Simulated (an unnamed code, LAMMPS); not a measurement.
# Glassy 85SiO2-15Na2O (mol %) (141 atoms): cheaper and dearer calculations compared, part 4 of 4

One fixed geometry of glassy 85SiO2-15Na2O (mol %) (141 atoms) is solved on a ladder of settings. A setting counts as converged where the r.m.s. difference of forces stays under 1 % of the r.m.s. force.

unnamed code; Kohn-Sham DFT, PBE, PAW (set soft_2), plane waves.

The cell: 40 Si, 14 Na and 87 O. The quench rate of 100 K/ps far exceeds what a furnace or splat quench reaches. The starting topology of bonds comes from the classical model. Only the Γ point is sampled in the main run, in a cell whose shortest periodic width is 12 Å.

So far. Step 12 (A changed input): The change made on purpose: scf.mixing.algorithm = "anderson", scf.mixing.beta = 0.001 and scf.mixing.ndim = 1. Step 13 (Other settings): The program set the tetrahedra aside and kept another filling, so they aren't tested. Forces differ from the reference by 0.003 meV/Å r.m.s., 2.0e-4 % of their size.

### 15. The reference in detail

With the settings judged, the reference run is read for its physics.

Neighbours are counted within 2.12 Å (O-Si), 2.93 Å (O-Na).

Length of the force by element and coordination:

```
element  coordination  atoms  mean length of the force (eV/Å)  spread  least   most
     Na           all     14                            0.867   0.520  0.263   2.05
     Na             3      3                            0.671   0.294  0.406   1.08
     Na             4      7                            0.869   0.555  0.263   2.05
     Na             5      3                             1.13   0.577  0.458   1.87
     Na             6      1                            0.651       0  0.651  0.651
      O           all     87                             2.03    1.19  0.388   6.76
      O             2     54                             1.81    1.05  0.388   5.00
      O             3     23                             2.40    1.42  0.888   6.76
      O             4      9                             2.59   0.824   1.50   3.77
      O             5      1                            0.672       0  0.672  0.672
     Si           all     40                             2.97    1.31  0.609   6.56
```

Löwdin charges by element and coordination (they lack the spilled electrons, 0.066 e an atom on average):

```
element  coordination  atoms  mean charge (e)  spread   least    most
     Na           all     14            0.807  0.0179   0.784   0.844
     Na             3      3            0.814  0.0111   0.805   0.830
     Na             4      7            0.809  0.0201   0.784   0.844
     Na             5      3            0.799  0.0139   0.786   0.818
     Na             6      1            0.789       0   0.789   0.789
      O           all     87           -0.830  0.0663   -1.02  -0.751
      O             2     54             -0.8  0.0253  -0.951  -0.751
      O             3     23           -0.849  0.0657   -1.00  -0.793
      O             4      9           -0.949   0.071   -1.02  -0.811
      O             5      1           -0.974       0  -0.974  -0.974
     Si           all     40             1.76  0.0507    1.62    1.82
```

Density of states as counts of states in windows of 1 eV (from the Fermi level), total and the larger projections:

```
from (eV)  to (eV)  total   O p  Si p  O s
      -18      -17   10.1   0.2   1.4  7.9
      -17      -16    3.9   0.1   0.5  3.0
      -16      -15    2.0   0.0   0.3  1.6
      -15      -13    0.0   0.0   0.0  0.0
      -13      -12    4.5   3.0   0.2  0.2
      -12      -11   15.5  10.5   0.7  0.6
      -11      -10   17.2  11.9   1.4  0.8
      -10       -9   26.1  18.8   3.4  0.9
       -9       -8   43.8  33.4   8.0  0.6
       -8       -7   32.8  25.3   6.2  0.4
       -7       -6   37.3  30.9   4.0  1.4
       -6       -5   76.1  66.8   4.9  2.3
       -5       -4   94.0  85.6   3.8  2.0
       -4       -3   85.1  79.7   2.4  1.1
       -3       -2   56.4  53.6   1.1  0.5
       -2       -1   24.6  23.2   0.6  0.1
       -1        0    7.8   7.4   0.2  0.0
        0        1    0.7   0.7   0.0  0.0
        1        2    0.7   0.0   0.0  0.1
        2        3    3.1   0.2   0.2  0.5
        3        4   13.9   1.2   2.5  2.1
        4        5   22.1   2.0   5.5  2.9
```

With fixed occupations the program's Fermi level is the highest filled level; weight inside the gap is the broadening of levels at its edges.

Between -26 and -18 eV lie 242 more states.

The levels nearest the highest filled one (over half full), pooled over k-points and spins:

```
level less the highest filled one (eV)  occupation
                                 -1.06           2
                                 -1.05           2
                                -0.775           2
                                -0.605           2
                                -0.207           2
                                     0           2
                                  2.05           0
                                  2.95           0
                                  3.13           0
                                  3.28           0
                                  3.59           0
                                  3.77           0
```

Valence density in the ab plane at fractional z = 0.346, with atoms of Si and Na and O within 0.2 Å of it. It is the smooth field of the valence electrons, not physical close to the nuclei.

Ten steps, logarithmic in the rise over the least value, from '0' (0 e/Å³) to '9' (11 e/Å³), each cell a mean:
```
43211000000000000012455320000000134
33443200000000000012566420000011112
35786310000000000012344310000122212
35786310000000000001122210000122111
13453210000000000000123321000011100
01111000000010000000123431000000000
01343000002553100000123321000000000
14898300003664100000011110000000000
15898300001221110000011100111100000
11343100000000110001232210111111111
31000001000001111112444210000012454
52100000000012454322343210000014788
52100000110024787532222100000014687
31000003542124787532222100000002344
10000014662112344323466420000001121
10000001321000111113688741000011221
10000000000000000012577631000012321
00001111111233210001244322110011221
00124654223677531112222123321100100
01247886424688632123332223322100000
22246775322455421123322222111000012
64323332111111110011111100000001256
86311100000000000000010000000001478
75210000000000000001222100000001367
```
Columns run along a (12.5 Å), rows up along b (12.5 Å). Atoms in or near the plane, at fractional coordinates: Si at (0.66, 0.21), Na at (0.09, 0.66), O at (0.96, 0.49), O at (0.99, 0.05), O at (0.44, 0.45), O at (0.63, 0.34), O at (0.08, 0.87), O at (0.36, 0.19), O at (0.16, 0.17).

ELF in the ab plane at fractional z = 0.346, with atoms of Si and Na and O within 0.2 Å of it. It is the smooth field of the valence electrons, not physical close to the nuclei.

Ten even steps from '0' (0.00) to '9' (0.83), each cell a mean:
```
63222100000000000026999841000000267
46788641000000000015999851000222112
79879962000000001013687520002566422
69879962000000011111222210002577411
47999741000000000000256652000244200
02232210000110000001579984000000000
00232000003663000000367762000000000
04657400004663001000012210011100000
04656300000220022000121101244310000
10342012200000110003787510245311343
73000134310001121004999730122115899
97200122100015887412788620000048968
96200000000048978852233100000148978
62000003551049978962344320000013678
10000015763016998524899974000001122
21000001331001232126976994000135554
31000000000121100015999972000147876
10014653113788730001477632321025653
00169998427988961123321115774101110
01489679627977972256631114676200000
43379889624889841256422222343100134
98435776311223210122100100000004799
79621111000000000000000000000016995
88410000000000000002566410000004898
```
Columns run along a (12.5 Å), rows up along b (12.5 Å). Atoms in or near the plane, at fractional coordinates: Si at (0.66, 0.21), Na at (0.09, 0.66), O at (0.96, 0.49), O at (0.99, 0.05), O at (0.44, 0.45), O at (0.63, 0.34), O at (0.08, 0.87), O at (0.36, 0.19), O at (0.16, 0.17).

Mean Löwdin charges: Na +0.81, O -0.83, Si +1.76 e (they miss 1.2 % of the electrons, so they add up to more than the cell's charge).

### 16. Structure statistics

Bonds and neighbours are counted at the geometry of the runs.

Density 2.42 g/cm³, 13.80 Å³ an atom.

Pair distribution functions g(r), in bins of 0.2 Å:

```
r (Å)  total   O-O   O-Si  O-Na  Si-Si  Si-Na  Na-Na
 1.40   0.07  0.00   0.20  0.00   0.00   0.00   0.00
 1.60   4.45  0.00  12.70  0.00   0.00   0.00   0.00
 1.80   0.26  0.00   0.74  0.00   0.00   0.00   0.00
 2.00   0.00  0.00   0.00  0.00   0.00   0.00   0.00
 2.20   0.16  0.00   0.00  1.19   0.00   0.00   1.59
 2.40   0.47  0.54   0.00  2.18   0.00   0.00   0.00
 2.60   2.08  4.89   0.00  1.71   0.00   0.00   1.24
 2.80   0.81  1.69   0.00  0.82   0.35   0.35   1.98
 3.00   0.64  0.48   0.17  0.69   3.17   0.60   2.59
 3.20   0.94  0.44   0.44  1.12   3.72   2.29   5.33
 3.40   0.86  0.96   0.79  0.71   0.09   1.92   1.33
 3.60   0.85  0.66   1.19  0.58   0.00   1.59   2.41
 3.80   1.08  0.62   1.73  0.83   0.40   1.56   1.06
 4.00   1.19  0.64   2.15  0.76   0.48   0.96   0.99
 4.20   1.23  0.82   1.77  1.26   1.05   1.01   0.88
 4.40   1.00  0.87   1.10  1.21   1.00   0.85   0.42
 4.60   0.94  1.17   0.60  1.31   1.23   0.39   0.38
 4.80   1.09  1.46   0.65  1.21   1.52   0.54   0.69
 5.00   1.12  1.57   0.67  1.04   1.32   0.99   0.32
 5.20   1.05  1.25   0.78  0.98   1.47   0.98   0.57
 5.40   0.97  0.97   1.04  0.74   1.13   0.90   0.81
 5.60   0.97  0.87   1.02  0.97   1.15   1.01   0.49
 5.80   0.86  0.81   0.96  0.85   0.75   0.94   0.24
 6.00   0.86  0.75   1.00  0.79   0.72   1.15   0.66
```

Bonds by pair of elements; cutoffs follow the first minimum of g(r), held within bounds set by covalent radii, and pairs that aren't listed don't count as bonded:

```
pair A-B  cutoff (Å)  bonds  mean length (Å)  spread (Å)  shortest (Å)  B about A  A about B
    O-Si        2.12    160             1.62       0.053          1.46       1.84          4
    O-Na        2.93     58             2.51       0.201          2.13      0.667       4.14
```

How many atoms have how many bonded neighbours:

```
element  mean   2   3   4  5  6
     Na  4.14   0   3   7  3  1
      O  2.51  54  23   9  1  0
     Si     4   0   0  40  0  0
```

Bond angles (no mean is given where the spread exceeds 20°):

```
  angle  count  mean (°)  spread (°)
 O-Si-O    240       109         6.2
 O-Na-O     96         -           -
Na-O-Si     80       113        19.4
Si-O-Si     73       150          15
Na-O-Na     34         -           -
```

Oxygen atoms by the number of network formers (Si, P, Ge, B, Al, As, Ga) bound to them:

```
network formers bound to O  O atoms  per cent
                         0        0         0
                         1       14      16.1
                         2       73      83.9
```

Network units: each former by its oxygen neighbours and how many of them bridge to another former:

```
former  O neighbours  bridging O  atoms
    Si             4           2      2
    Si             4           3     10
    Si             4           4     28
```

Bond length by coordination (bonds to H left out):

```
element  coordination  atoms  mean bond length (Å)
     Na             3      3                  2.49
     Na             4      7                  2.48
     Na             5      3                  2.57
     Na             6      1                  2.55
      O             2     54                  1.62
      O             3     23                  2.01
      O             4      9                  2.19
      O             5      1                  2.28
```

Rings of the network by King's shortest-path rule, up to 12 atoms, one path for each pair of neighbours; H, halogens, alkali and alkaline-earth atoms are left out, and the last column divides by all other atoms, bonded or not:

```
ring size (atoms)  rings  per network atom
                8      4             0.031
               10     17             0.134
               12     13             0.102
```

First main peaks of g(r), for some of the pairs, lie near 2.6 Å (O-O), 1.6 Å (O-Si), 2.5 Å (O-Na), 3.1 Å (Si-Si) and 3.3 Å (Si-Na). Counting bonds as in the table, 50 % of Na atoms have 4, 62 % of O atoms have 2 and all Si atoms have 4 bonded neighbours. The O-Si-O angle averages 109° with a spread of 6°. 84 % of the oxygens bridge two formers (Si) and 16 % are non-bridging. The commonest Si unit has 4 oxygens, 4 of them shared with other formers (28 of 40 atoms). Rings of 10 atoms are the most common (50 % of those counted); sizes run from 8 to 12, where the search stops.

The surroundings of O93, which has 4 bonded neighbours where the commonest count for O is 2, nearest first, numbered as they follow in the input and with coordinates relative to it.

```
atom      x      y      z  distance (Å)  bonds  Löwdin charge (e)     Fx     Fy  Fz (eV/Å)
 O93   0.00   0.00   0.00          0.00      4              -0.94   2.23   0.60      -2.00
 Si5  -1.31   0.44   0.67          1.54      4               1.67  -2.82   0.09      -0.01
Na42   2.13   1.09   0.55          2.45      4               0.78   0.12  -1.06       0.33
O127  -0.95   1.59   1.75          2.55      4              -0.83   0.23   1.66       0.74
Na53  -0.91   0.45  -2.42          2.62      6               0.79   0.20   0.21       0.58
 O63  -2.06  -0.72   1.49          2.64      2              -0.81   0.30  -1.29       1.70
Na52   0.40   2.58  -0.51          2.66      5               0.79  -1.45   0.98      -0.66
O122  -2.58   0.94  -0.30          2.77      3              -0.82   1.23  -0.15      -0.20
 O81  -0.94  -2.58  -0.76          2.85      2              -0.79   2.40   0.70       0.31
O100   1.82  -2.14  -0.73          2.90      3              -0.81   0.18   0.69      -0.53
 Si7   0.52  -2.89  -0.12          2.94      4               1.78   0.25  -1.30      -2.06
```

The column of bonds counts only the pairs O-Si within 2.12 Å, O-Na within 2.93 Å; other neighbours, such as metal atoms beside each other in a compound, aren't counted, and periodic images can show an atom twice.

### 17. Outcome

```yaml
free_energy_per_atom: -679.0332 eV/atom
pressure: 5.219 GPa
r_m_s_force_component: 1.473 eV/Å
spacing_of_highest_filled_and_lowest_empty_level: 2.055 eV
```

In words: Tightening the reference moves its forces by 0.034 % with a cutoff of 500 eV, 0.073 % with the k-mesh 2×2×2 and 7.0e-4 % with the preset high at the same cutoff, within the tolerance. Of the other numerical variants, scf.lower_state_search = "off" and scf.occupations.method = "tetrahedron" (2.0e-4 %) and support functions medium (0.037 %) stay within 1 % of the reference. Among the changes of functional, dispersion, potentials or spin set against this reference, functional PBE0 moves the forces most, by 173 meV/Å r.m.s. (12 %). At 141 atoms the run with support functions medium takes roughly 5.8 times the time of plane waves (whose run also made extra analyses, so the like-for-like ratio is larger), in 14 SCF cycles against 10. In energy the support functions at preset levels lie below plane waves at 420 eV. Their grid holds more waves than that cutoff, so part of the difference is likely the reference's own basis error. The gap changes by +2.27 eV with PBE0.

The highest filled and lowest empty levels differ by 2.05 eV (at Γ alone); a semilocal functional tends to put such gaps too low. In a disordered cell it changes from sample to sample, and tail or defect levels can set it. Counting bonds as in the table, 50 % of Na atoms have 4, 62 % of O atoms have 2 and all Si atoms have 4 bonded neighbours. 84 % of the oxygens bridge two formers (Si) and 16 % are non-bridging.

Caveats: The force components of 1.5 eV/Å r.m.s. hold both thermal displacement and the mismatch between the potential that made the cell and DFT. The pressure of 5.2 GPa is that of one thermal frame, in which the classical model's bond lengths enter as well as the volume, without the kinetic term.

Wall times in the study that this comes from, which may hold more runs than are used here (Na14Si40O87, 141 atoms), on shared hosts:

| program | run | level | k-mesh | cutoff | hardware | runs | wall time |
| --- | --- | --- | --- | --- | --- | --- | --- |
| unnamed code | SCF and DOS | PBE | 1×1×1 | 420 eV | 4 threads of AMD EPYC 9R45 (Zen 5) | 3 | 17 to 19 s each |
| unnamed code | SCF and DOS | PBE | 1×1×1 | 500 eV | 4 threads of AMD EPYC 9R45 (Zen 5) | 1 | 20 s |
| unnamed code | SCF and DOS | PBE | 2×2×2 | 420 eV | 4 threads of AMD EPYC 9R45 (Zen 5) | 1 | 2.8 min |
| unnamed code | SCF and DOS | PBE | 1×1×1 | 930 eV | 4 threads of AMD EPYC 9R45 (Zen 5) | 1 | 60 s |
| unnamed code | SCF and DOS | PBE0 | 1×1×1 | 420 eV | 4 threads of AMD EPYC 9R45 (Zen 5) | 1 | 5.1 min |
| unnamed code | SCF and DOS | RPBE | 1×1×1 | 420 eV | 4 threads of AMD EPYC 9R45 (Zen 5) | 1 | 17 s |
| unnamed code | SCF and DOS | PBE, medium-accuracy support functions | 1×1×1 | 464 eV | 4 threads of AMD EPYC 9R45 (Zen 5) | 1 | 1.8 min |
| unnamed code | SCF and DOS | revPBE | 1×1×1 | 420 eV | 4 threads of AMD EPYC 9R45 (Zen 5) | 1 | 17 s |

[Logs are printed without paths, hosts, clocks, repeated set-up lines and the standing remarks that a program may print on its own settings, such as how far it seeks lower states.]

[Hosts, paths, dates, database ids (printed as entryN), source tags and the programs' standing remarks are cut or masked in the printed files.]
